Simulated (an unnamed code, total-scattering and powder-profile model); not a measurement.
**A powder scan of Sr2CrS4**

Simulated profile: kinematic lines, pseudo-Voigt shape with a Gaussian part from the instrument and a Lorentzian part 0.9λ/(D cos θ) + 4ε tan θ from the sample; no absorption or asymmetry.

Set-up: Cu Kα1+Kα2 X-rays, λ = 1.5406 Å (Kα1); 10° to 75° in steps of 0.01°; instrument width H² = U tan²θ + V tan θ + W with U = 0.0275, V = -0.00386, W = 0.0112 deg²; strongest peak 100000 counts, Poisson noise, background 0.5 % of it at low angle. The phase is pure Sr2CrS4. A made-up structure: cell and coordinates come from a PBEsol relaxation of a made-up starting structure. Peaks picked from the smoothed scan:

```
2θ (°)  height  FWHM (°)
11.754    31.4     0.124
20.686     2.3     0.150
23.630     8.3     0.157
26.672    97.8     0.165
28.172   100.0     0.172
30.619    21.5     0.179
35.777    40.5     0.291
37.086    59.9     0.207
40.260    67.0     0.220
42.078     1.9     0.217
46.123    17.7     0.245
46.817     4.3     0.231
47.199     3.6     0.174
48.333     4.9     0.223
48.942    21.7     0.262
54.929    28.1     0.319
56.854     1.3     0.290
58.231    13.8     0.306
63.425     2.5     0.449
64.661     5.2     0.322
65.167     3.5     0.191
65.918     6.7     0.352
67.228     1.8     0.336
69.031     5.3     0.351
70.244     9.0     0.400
71.087     8.0     0.336
72.125     4.0     0.352
```

Picked widths are read at half the prominence, so those of peaks with close neighbours or at the end of the range are artefacts. Each line has a Kα2 partner, which isn't picked apart here.

**Task.** Index the well-separated peaks and refine the cell.

On tetragonal axes (1/d² = (h² + k²)/a² + l²/c²) the peaks free of neighbours at other d are 11.754° = 002, 23.630° = 004, 26.672° = 103, 28.172° = 110, 30.619° = 112, 37.086° = 114, 40.260° = 200, 42.078° = 202, 46.123° = 116, 48.333° = 008, 48.942° = 213, 56.854° = 118, 58.231° = 220, 65.918° = 310, 67.228° = 312, 69.031° = 1 1 10, 72.125° = 1 0 11. Least squares on the picked positions gives a = 4.4772 Å, c = 15.0529 Å, r.m.s. 0.0083° in 2θ. The other picked peaks are weak, overlap or lie at the end of the range, and are left out of the fit. Where Kα1 and Kα2 aren't resolved the maximum lies above the Kα1 position, which biases the cell low.

The simulation used a = 4.4782 Å, c = 15.0578 Å in I4/mmm, with microstrain 0.001; 37 lines above 0.2 % of the strongest lie in the range and 27 maxima were picked. The fitted edges miss the true ones by up to 0.0049 Å.

All indices obey h+k+l=2n, so the lattice is body-centred (I). The space group sets no further condition on zones or rows. Absences alone leave I4, I-4, I4/m, I422, I4mm, I-4m2, I-42m and I4/mmm; intensities must choose among them.

Measured cost: 1.7 min on 4 threads of Arm Neoverse V1, shared host (unnamed code, cell relaxation, PBEsol, spin-polarised, Sr2CrS4, 7 atoms, k-mesh 8×8×8, cutoff 420 eV).

[Logs are printed without paths, hosts, clocks, repeated set-up lines and the standing remarks that a program may print on its own settings, such as how far it seeks lower states.]

[A formula made up here can match a known compound.]
